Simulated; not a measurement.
Entries from a set of simulations; values are calculated unless marked as measured.

## Simulated STM of 1T-TiSe2 on Pb(111)

The cell holds 7 atoms: 4 Pb, 2 Se and 1 Ti. Cell: a = 3.540 Å, b = 3.540 Å, c = 31.979 Å, α = 90.0°, β = 90.0°, γ = 120.0°. Vacuum lies along c.

```yaml
method: plane-wave DFT, PBE-D3(BJ), built-in PAW; Tersoff-Hamann images (and 1 further level or step)
program: unnamed code
settings_of_one_run: cutoff 420 eV, 18×18×1 k-mesh, smearing width 0.05 eV, surface 1T-TiSe2 on Pb(111), biases (-0.3, -1, -2, 0.3, 1, 2) V, heights (3.5) Å
cost: 4 runs, 80 s in all on 2 threads of Intel Xeon 6975P-C (Granite Rapids), shared host (the runs of this entry)
notes: The program’s warnings: xc potential rough in thin density. The metal is strained in the plane to fit the layer, and one registry was run. Spin-orbit coupling is left out, which matters for the bands of elements this heavy.
work_function: 5.25 eV
filled_states_sample_bias_minus_0p3_v_setpoint_the_mean_density_at_3p5_a: corrugation 0.45 Å, highest over Se
filled_states_sample_bias_minus_1_v_setpoint_the_mean_density_at_3p5_a: corrugation 0.27 Å, highest over Se
filled_states_sample_bias_minus_2_v_setpoint_the_mean_density_at_3p5_a: corrugation 0.32 Å, highest over Se
empty_states_sample_bias_plus_0p3_v_setpoint_the_mean_density_at_3p5_a: corrugation 0.55 Å, highest over Se
empty_states_sample_bias_plus_1_v_setpoint_the_mean_density_at_3p5_a: corrugation 0.33 Å, highest over Se
empty_states_sample_bias_plus_2_v_setpoint_the_mean_density_at_3p5_a: corrugation 0.19 Å, highest over Se
```

The bright spots lie over Se in the filled states and over Se in the empty states, with corrugations from 0.19 to 0.55 Å. Between 3 and 5 Å the density falls as exp(−2κz) with κ from 1.11 to 1.33 Å⁻¹, so the current drops by a factor of 9.2 to 14 per ångström.

[Logs are printed without paths, hosts, clocks, repeated set-up lines and the standing remarks that a program may print on its own settings, such as how far it seeks lower states.]

[Hosts, paths, dates, database ids (printed as entryN), source tags and the programs' standing remarks are cut or masked in the printed files.]
